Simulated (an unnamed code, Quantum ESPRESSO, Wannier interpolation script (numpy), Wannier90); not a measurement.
# 2H TaSSe monolayer: Hall conductivities by two programs, part 2 of 2

Aim: run one cell of 2H TaSSe monolayer through two programs and see how far the Hall conductivities agree.

unnamed code, and Quantum ESPRESSO with Wannier90; PBE, plane waves, spinors with spin–orbit coupling; Wannier interpolation.

So far. Step 7 (Sums over the zone): On the meshes from coarse to fine the spin Hall component z:xy at 100 K reads -0.152, -0.186 and -0.189 (hbar/e) e²/h. The last step changes it by about 2 %. Step 8 (Self-consistent run, Quantum ESPRESSO): The run, held to time reversal, converged; its Fermi energy lies at 0.44 eV on this program's zero.

## Step 9: States on the Wannier mesh

Level of this step: PBE plane-wave DFT on spinors with spin-orbit coupling, PseudoDojo norm-conserving fully relativistic potentials (Quantum ESPRESSO).

This interface needs every point of a uniform mesh, without symmetry, and many empty states for the outer window.

The input, nscf.in:

```
&control
  calculation = 'nscf', prefix = 'w', outdir = './tmp', pseudo_dir = './pseudo', verbosity = 'low'
/
&system
  ibrav = 0, nat = 3, ntyp = 3
  ecutwfc = 73
  occupations = 'smearing', smearing = 'fd', degauss = 0.003675
  nbnd = 112
  noncolin = .true., lspinorb = .true.
  nosym = .true., noinv = .true.
/
&electrons
  conv_thr = 1e-09, mixing_beta = 0.4, mixing_mode = 'plain', electron_maxstep = 100, diago_full_acc = .true.
/
CELL_PARAMETERS angstrom
 3.40714844 0.00000000 0.00000000
 -1.70357422 2.95067710 0.00000000
 0.00000000 0.00000000 16.66000000
ATOMIC_SPECIES
 Ta 1.0 Ta.upf
 S 1.0 S.upf
 Se 1.0 Se.upf
ATOMIC_POSITIONS crystal
 Ta 0.00000000 -0.00000000 0.50436371
 S 0.33333333 0.66666667 0.59485867
 Se 0.33333333 0.66666667 0.40077762
K_POINTS crystal
25
 0.0000000000 0.0000000000 0.0000000000 0.04000000
 0.0000000000 0.2000000000 0.0000000000 0.04000000
 0.0000000000 0.4000000000 0.0000000000 0.04000000
 ... (the rest of the uniform mesh)
```

Command:

```sh
$ OMP_NUM_THREADS=1 mpirun -n 4 pw.x -nk 4 -in nscf.in > nscf.out
```

Log:

```text
[excerpt: banner, timings and solver notes left out]
[banner, memory and clock lines left out]
     bravais-lattice index     =            0
     lattice parameter (alat)  =       6.4386  a.u.
     unit-cell volume          =    1130.2756 (a.u.)^3
     number of atoms/cell      =            3
     number of atomic types    =            3
     number of electrons       =        35.00
     number of Kohn-Sham states=          112
     kinetic-energy cutoff     =      73.0000  Ry
     charge density cutoff     =     292.0000  Ry
[...]
14.4468  14.4615  14.8152  14.8220  14.9017  14.9166  15.4242  15.4314
    15.7677  15.7977  15.8572  15.8580  16.3912  16.4089  16.7590  16.7895
    17.7448  17.7555  17.9197  17.9971  18.3647  18.3691  18.9364  18.9615
    19.1852  19.2208  19.9637  20.0002  20.1302  20.1318  20.3216  20.4076
    21.0854  21.1352  21.3077  21.3517  21.7121  21.7901  22.3360  22.3468
     the Fermi energy is     0.5265 ev
     (compare with:     0.4384 eV, computed in scf)
     XML data file, pseudopotentials, collected wavefunctions
```

## Step 10: Overlaps, projections and spin matrices

Overlaps between neighbouring points give spreads and the position operator; the spin matrices serve the spin current.

The input, pw2wan.in:

```
&inputpp
  outdir = './tmp', prefix = 'w', seedname = 'w'
  write_mmn = .true., write_amn = .true., write_spn = .true., spn_formatted = .true.
/
```

Command:

```sh
$ OMP_NUM_THREADS=1 mpirun -n 4 pw2wannier90.x -in pw2wan.in > pw2wannier90.out
```

Log:

```text
[excerpt: banner, timings and solver notes left out]
[banner, memory and clock lines left out]
     Reading nscf_save data
     ./tmp/w.save/
     IMPORTANT: XC functional enforced from input :
     Exchange-correlation= PBE
                           (   1   4   3   4   0   0   0)
     Any further DFT definition will be discarded
     Please, verify this is what you really want
     Reading collected, re-writing distributed wavefunctions
      Spin CASE ( non-collinear )
  Wannier mode is: standalone
  -----------------
  *** Reading nnkp
  -----------------
[...]
0.000000    0.000000    2.466179  2  1  1    1.000000
[... cut ...]
  *** Compute  A projections
  Number of local k points =       25
  AMN calculated
  ---------------
  *** Compute  M
  ---------------
  Number of local k points =       25
  MMN calculated
  ------------------
  *** Compute  Spin
  ------------------
  Number of local k points =       25
  SPIN calculated
  *** Orbital terms are not computed
  *** SHC terms are not computed
  ----------------
  *** Write bands
  ----------------
  *** Plot info is not printed
  *** Parity info is not printed
  ------------
  *** Stop pp
  ------------
     Internal routines:
     Internal routines:
```

## Step 11: Wannier90

The subspace is chosen for smoothness across the zone with the frozen states kept; with no localisation steps the functions are the projections of the trial orbitals on that subspace.

The input, w.win:

```
num_wann = 28
num_bands = 94
exclude_bands = 1-18
dis_win_max = 21.7
dis_froz_max = 3.44
dis_num_iter = 100
dis_conv_tol = 1e-7
dis_mix_ratio = 0.8
num_iter = 0
conv_tol = 1e-6
conv_window = 4
num_print_cycles = 50
guiding_centres = true
spinors = true
spn_formatted = true
write_u_matrices = true
begin projections
f=0.000000,-0.000000,0.504364:s;d
f=0.333333,0.666667,0.594859:s;p
f=0.333333,0.666667,0.400778:s;p
end projections
begin unit_cell_cart
ang
 3.40714844 0.00000000 0.00000000
 -1.70357422 2.95067710 0.00000000
 0.00000000 0.00000000 16.66000000
end unit_cell_cart
begin atoms_frac
Ta 0.00000000 -0.00000000 0.50436371
S 0.33333333 0.66666667 0.59485867
Se 0.33333333 0.66666667 0.40077762
end atoms_frac
mp_grid = 5 5 1
begin kpoints
 0.0000000000 0.0000000000 0.0000000000
 0.0000000000 0.2000000000 0.0000000000
 0.0000000000 0.4000000000 0.0000000000
 ... (the rest of the uniform mesh)
end kpoints
```

Command:

```sh
$ OMP_NUM_THREADS=1 mpirun -n 4 wannier90.x w > wannier90.out
```

Log:

```text
[excerpt: banners, tables of k-points and intermediate centres left out]
                                    SYSTEM
                                    ------
                              Lattice Vectors (Ang)
                    a_1     3.407148   0.000000   0.000000
                    a_2    -1.703574   2.950677   0.000000
                    a_3     0.000000   0.000000  16.660000
                   Unit Cell Volume:     167.48956  (Ang^3)
                        Reciprocal-Space Vectors (Ang^-1)
                    b_1     1.844118   1.064702  -0.000000
[...]
 All done: wannier90 exiting
```

Wannier90's subspace iteration was stopped at its cap, which is common practice; the check of the interpolation is the first test of the model.

Read from the output:

* gauge-invariant spread: 32.48 Å²
* diagonal spread: 0.1050 Å²
* off-diagonal spread: 14.56 Å²
* total spread: 47.15 Å²

Interpolated by postw90 (geninterp) along a path through the zone, the model misses the run's bands near the Fermi energy by 25 meV r.m.s. (71 meV at most).

## Step 12: Sums over the zone

The same sums are made on Wannier90's model.

A script takes Wannier90's subspace and gauge as they are, with no iterations of its own, and reads the exact spin matrices. Pairs of states closer than 0.02 eV are damped in the spin and orbital sums (the key broadening serves the optics alone). Meshes are rounded to multiples of the Wannier mesh, and the results are averaged over the point group, which imposes its zeros and equalities. The cell holds 16.7 Å along the normal, vacuum included. Logs give S/cm of that cell; tables and results give the sheet's conductance, and components with a current or field along the normal have no meaning.

The input, berry.in:

```
seed = w
model = wannier90
reduce_mesh = true
fermi_energy = 0.43838
temperature = 100
threads = 4
electrons = 17
meshes = 55 55 1  120 120 1  175 175 1
outer_window = -13.83 21.7
frozen_window = -13.83 3.44
broadening = 0.2
plane = -0.5 -0.5 -0.0  1 0 0  0 1 0
plane_points = 61
node_window = 0.2
node_mesh = 14
```

Command:

```sh
$ python berry.py berry.in
```

Log:

```text
Wannier interpolation of Berry-phase quantities

 bands 94, functions 28, k-points 25 (5 5 1), neighbours 8
 states in the outer window: 76 to 92; frozen: 18 to 22
 subspace: Omega_I = 32.4840 A^2 [...]; least singular value of the projections 2.21e-01; [...]; share on the trial orbitals 0.9172
 total spread 47.1477 A^2
   n      centre (A)                     spread (A^2)
   1    0.0000    0.0000    7.6198     2.5344
   2    0.0000    0.0000    7.6198     2.5344
   3    0.0000    0.0000    8.3624     1.7595
   4    0.0000    0.0000    8.3624     1.7595
   5    0.0000    0.0208    8.2455     1.5664
   6    0.0000    0.0208    8.2455     1.5664
[...]
sums are averaged over 12 operations of the point group (6 with time reversal)
 Fermi level of the model for 17 electrons at 100 K: 0.4398 eV (+1 meV from the typed one)
 model ready after 1 s

 anomalous Hall conductivity at the Fermi level (S/cm)
   mesh            T = 0: yz          zx          xy    |  T: yz          zx          xy       seconds   points summed
   55   55    1          0.0         0.0         0.0  |         0.0         0.0         0.0       1.1      3025
  120  120    1          0.0         0.0         0.0  |         0.0         0.0         0.0       0.6      1525
  175  175    1          0.0         0.0         0.0  |         0.0         0.0         0.0       1.2      3000
 mesh 55 55 1: spin Hall z:xy x:yz y:zx     -24.7      10.9      10.2; orbital     193.8     -10.0     122.1; Nernst   0.000   0.000   0.000
 mesh 120 120 1: spin Hall z:xy x:yz y:zx     -25.0      10.7      10.0; orbital     193.3      -9.8     122.5; Nernst   0.000   0.000   0.000
 mesh 175 175 1: spin Hall z:xy x:yz y:zx     -23.0      10.7      10.0; orbital     193.4      -9.9     122.4; Nernst   0.000   0.000   0.000
 largest part removed by the averaging on the shifted mesh 55 55 1 (noise of model and mesh): ahc 0, shc 30, ohc 5

 at the Fermi level, T = 100 K: states below 16.999, density of states 2.876 /eV a cell
[...]
plasma energies xx yy zz (eV):    2.060    2.060    0.000
[...]
spin Hall conductivity ((hbar/e) S/cm); rows current, columns field
   x        61.6        0.0        0.0
             0.0      -61.6       10.7
             0.0      -10.0        0.0
   y         0.0      -61.6      -10.7
           -61.6        0.0        0.0
            10.0        0.0        0.0
   z         0.0      -23.0        0.0
            23.0        0.0        0.0
             0.0        0.0        0.0
 orbital (atom-centred) Hall conductivity ((hbar/e) S/cm); rows current, columns field
   x        54.5        0.0        0.0
             0.0      -54.5       -9.9
             0.0     -122.4        0.0
   y         0.0      -54.5        9.9
           -54.5        0.0        0.0
           122.4        0.0        0.0
   z         0.0      193.4        0.0
          -193.4        0.0        0.0
             0.0        0.0        0.0
 Berry curvature dipole D_ab:   0.0000   0.0015   0.0000  -0.0015   0.0000   0.0000   0.0000   0.0000   0.0000

[...]
curvature map on 61 x 61 points: largest |Omega| x y z (A^2)        1.4        1.5        5.1

 touching points of neighbouring bands within 0.2 eV: 0 found (0 s; the search isn't exhaustive)
    k (fractional)              lower band  E-EF (eV)  Chern number

 done after 6 s
```

Wall time 6 s (4 threads); peak memory 0.19 GiB.

The model follows the run's bands within 1.5 eV of the Fermi energy to 25 meV r.m.s. and 71 meV at worst, inside the 50 and 400 meV that were set as limits.

On the meshes from coarse to fine the spin Hall component z:xy at 100 K reads -0.106, -0.108 and -0.099 (hbar/e) e²/h. The value is small, and the last step changes it by about 0.009.

## Step 13: Side by side

Potentials: PAW in the unnamed code, norm-conserving in Quantum ESPRESSO. Cutoffs 420 and 993.2 eV, self-consistent meshes 7×7×1 and 7×7×1, smearing 0.05 and 0.05 eV.

| quantity | unnamed code | Quantum ESPRESSO |
| --- | --- | --- |
| spin Hall conductivity ((hbar/e) e²/h) | -0.189 | -0.099 |
| miss along the path near the Fermi energy, r.m.s. (eV) | 0.01155 | 0.0246 |

The runs together. Table of spin Hall conductivity by shift of the Fermi energy, zero at the neutral filling; values in (hbar/e) e²/h:

| shift of the Fermi energy (eV) | unnamed code | Quantum ESPRESSO |
| --- | --- | --- |
| -1.50 | -0.712 | -0.713 |
| -1.40 | -0.205 | -0.174 |
| -1.30 | 0.104 | 0.104 |
| -1.20 | -0.556 | -0.389 |
| -1.10 | 0.598 | 0.495 |
| -1.00 | 0.701 | 0.798 |
| -0.90 | 0.153 | 0.179 |
| -0.80 | 0.009 | 0.027 |
| -0.65 | 0.009 | 0.027 |
| -0.55 | 0.009 | 0.027 |
| -0.45 | 0.014 | 0.06 |
| -0.35 | -0.051 | 0.065 |
| -0.25 | -0.115 | -0.002 |
| -0.15 | -0.176 | -0.097 |
| -0.05 | -0.197 | -0.12 |
| 0.00 | -0.189 | -0.099 |
| 0.05 | -0.154 | -0.078 |
| 0.15 | -0.127 | -0.066 |
| 0.25 | -0.114 | -0.069 |
| 0.35 | -0.123 | -0.072 |
| 0.45 | -0.142 | -0.029 |
| 0.55 | -0.095 | 0.046 |
| 0.65 | -0.026 | 0.102 |
| 0.80 | 0.114 | 0.206 |
| 0.90 | 0.103 | 0.191 |
| 1.00 | 0 | 0.028 |
| 1.10 | 0 | 0.028 |
| 1.20 | 0 | 0.028 |
| 1.30 | 0 | 0.028 |
| 1.40 | 0 | 0.028 |
| 1.50 | 0 | 0.028 |

## Step 14: What came out

- spin Hall conductivity, the unnamed code: -0.189 (hbar/e) e²/h
- spin Hall conductivity, Quantum ESPRESSO: -0.099 (hbar/e) e²/h

What this shows: The spin Hall conductivities, -0.189 and -0.099, differ by 48 % of the larger, more than the last mesh step of either sum. The cause can lie in the models or in the self-consistent states themselves; these runs don't tell which. In doubt for Quantum ESPRESSO: the spin Hall value (on the coarsest mesh the averaging over the point group removed a part that isn't small against it). Over the scan the two curves (z:xy) lie furthest apart at a shift of -1.25 eV (-0.172 against -0.347), which is 22 % of the larger curve's peak. Both models are summed by one script on like meshes, so this tests the states and the Wannier functions, not the sum. The spin operators differ too: projected for the unnamed code, exact for Quantum ESPRESSO. The orbital Hall values in the logs, 0.832 and 0.832, use the same shells but different trial orbitals. Only the intrinsic part is computed; wherever there are carriers, scattering adds side-jump and skew parts of either sign.

[Logs and program files are shortened in this print: banners, set-up blocks, solver, clock and traceback lines can be left out without a mark of their own.]

[Logs are printed without paths, hosts, clocks, repeated set-up lines and the standing remarks that a program may print on its own settings, such as how far it seeks lower states.]

[Hosts, paths, dates, database ids (printed as entryN), source tags and the programs' standing remarks are cut or masked in the printed files.]

[Where a cell is said to come from a database of computed structures, the database is the Materials Project.]

[Lattice constants of own cells that a recipe calls measured were typed without a cited source.]

[This study's Quantum ESPRESSO runs used version 7.5.]
